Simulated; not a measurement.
An input for the program (InGa2As3 (zincblende [001] superlattice)):

```yaml
crystal:
  lattice:
    - [4.0998049617, 0.0, 0.0]
    - [0.0, 4.0997602379, 0.0]
    - [0.0, 0.0, 17.4545364777]
  atoms:
    - { symbol: In, position: [0.0, 0.0, 0.0464998106] }
    - { symbol: As, position: [0.5, 0.0, 0.1379990857] }
    - { symbol: In, position: [0.5, 0.5, 0.2294969472] }
    - { symbol: As, position: [0.0, 0.5, 0.3217696656] }
    - { symbol: Ga, position: [0.0, 0.0, 0.4002915621] }
    - { symbol: As, position: [0.5, 0.0, 0.4796056968] }
    - { symbol: Ga, position: [0.5, 0.5, 0.5587840139] }
    - { symbol: As, position: [0.0, 0.5, 0.6379725362] }
    - { symbol: Ga, position: [0.0, 0.0, 0.717167835] }
    - { symbol: As, position: [0.5, 0.0, 0.7963573513] }
    - { symbol: Ga, position: [0.5, 0.5, 0.8756871783] }
    - { symbol: As, position: [0.0, 0.5, 0.9542182595] }
kpoints:
  mp_grid: { grid: [6, 6, 2] }
  band_path:
    path:
      - [[0.0, 0.0, 0.0], [0.5, 0.0, 0.0], [0.5, 0.5, 0.0], [0.0, 0.5, 0.0], [0.0, 0.0, 0.0], [0.0, 0.0, 0.5], [0.5, 0.0, 0.5], [0.5, 0.5, 0.5], [0.0, 0.5, 0.5], [0.0, 0.0, 0.5]]
      - [[0.5, 0.0, 0.0], [0.5, 0.0, 0.5]]
      - [[0.0, 0.5, 0.0], [0.0, 0.5, 0.5]]
      - [[0.5, 0.5, 0.0], [0.5, 0.5, 0.5]]
    npoints: 10
hamiltonian:
  xc: pbesol
  pseudopotentials: { kind: paw, paw: { folder: soft_1 }, xc_functional: pbe }
scf:
  occupations: { method: fermi_dirac, width: 0.02 }
  n_extra_bands: 8
output:
  eigenvalues: true
  forces: true
  stress: true
  write_density: true
  write_potential: true
  elf: true
  volumetric_format: npy
```

```sh
dft run input.yaml --threads 3 --pin off --max-ram 92160MiB --backend cuda --events-out ev --progress --plain --runs-dir out --devices 1 --max-vram 13GiB
```

**Question.** How long will it take on 1 × NVIDIA H100 80GB HBM3 (shared by 6 runs) with 3 threads of AMD EPYC 7R13 (Zen 3), shared host, and how much memory?

It took 19 s; on shared hardware allow 9.4 s to 38 s. Peak host memory was 1.3 GiB. The sizes that set the cost: 5731 plane waves a state, 32 irreducible k points and 10 SCF cycles.

[Paths, hosts, dates, memory and timing lines, banners, echoed tables and standing remarks are left out of the program output.]

[Logs are printed without paths, hosts, clocks, repeated set-up lines and the standing remarks that a program may print on its own settings, such as how far it seeks lower states.]

[Runs of the session that timed out or met a known fault of the program may be left out.]

[Cells called generated may have been cut or substituted from an entry of the Crystallography Open Database or the Materials Project.]

[Hosts, paths, dates, database ids (printed as entryN), source tags and the programs' standing remarks are cut or masked in the printed files.]
